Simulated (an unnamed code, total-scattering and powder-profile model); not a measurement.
**Cell from a noisy scan: MgZn2C2**

Simulated profile: kinematic lines, pseudo-Voigt shape with a Gaussian part from the instrument and a Lorentzian part 0.9λ/(D cos θ) + 4ε tan θ from the sample; no absorption or asymmetry.

Set-up: Cu Kα1+Kα2 X-rays, λ = 1.5406 Å (Kα1); 5° to 105° in steps of 0.01°; instrument width H² = U tan²θ + V tan θ + W with U = 0.0225, V = -0.00767, W = 0.0116 deg²; strongest peak 10000 counts, Poisson noise, background 2 % of it at low angle. The phase is pure MgZn2C2. The structure is made up (other elements in a known structure type) and was relaxed with DFT (PBEsol) in that symmetry; it need not be stable. Peaks picked from the smoothed scan:

```csv
2θ (°),height,FWHM (°)
16.024,30.9,0.261
29.823,21.1,0.278
32.350,4.6,0.238
34.037,100.0,0.288
44.578,60.4,0.321
49.403,11.6,0.330
52.939,33.1,0.350
55.666,5.0,0.346
58.758,4.7,0.383
61.964,1.6,0.350
63.435,2.0,0.327
64.436,10.7,0.401
71.617,9.7,0.431
75.308,13.5,0.663
83.047,1.4,0.489
85.793,0.9,0.501
87.998,6.3,0.524
91.074,1.0,0.547
94.697,6.7,0.600
95.882,4.1,0.481
98.605,2.1,0.597
101.039,2.8,0.633
```

Picked widths are read at half the prominence, so those of peaks with close neighbours or at the end of the range are artefacts. Each line has a Kα2 partner, which isn't picked apart here.

**Task.** Index the well-separated peaks and refine the cell.

On hexagonal axes (1/d² = 4(h² + hk + k²)/(3a²) + l²/c²) the peaks free of neighbours at other d are 16.024° = 001, 29.823° = 100, 32.350° = 002, 34.037° = 101, 44.578° = 012, 49.403° = 003, 52.939° = 110, 55.666° = 111, 58.758° = 013, 63.435° = 112, 64.436° = 021, 71.617° = 202, 87.998° = 211, 94.697° = 122, 95.882° = 015, 98.605° = 024, 101.039° = 300. Least squares on the picked positions gives a = 3.4573 Å, c = 5.5308 Å, r.m.s. 0.0155° in 2θ. The other picked peaks are weak, overlap or lie at the end of the range, and are left out of the fit. Where Kα1 and Kα2 aren't resolved the maximum lies above the Kα1 position, which biases the cell low.

The simulation used a = 3.4581 Å, c = 5.5313 Å in P-3m1, with crystallites of 40 nm; 25 lines above 0.2 % of the strongest lie in the range and 22 maxima were picked. The fitted edges miss the true ones by up to 0.0009 Å.

In the true structure no condition holds for general hkl: the lattice is primitive. The space group sets no further condition on zones or rows. Absences alone leave P3, P-3, P312, P321, P3m1, P31m, P-31m, P-3m1, P6, P-6, P6/m, P622, P6mm, P-6m2, P-62m and P6/mmm; intensities must choose among them.

Measured cost: 11 s on 4 threads of Arm Neoverse V2, shared host (unnamed code, cell relaxation, PBEsol, MgZn2C2, 5 atoms, k-mesh 9×9×5, cutoff 420 eV).

[Logs are printed without paths, hosts, clocks, repeated set-up lines and the standing remarks that a program may print on its own settings, such as how far it seeks lower states.]

[A formula made up here can match a known compound.]
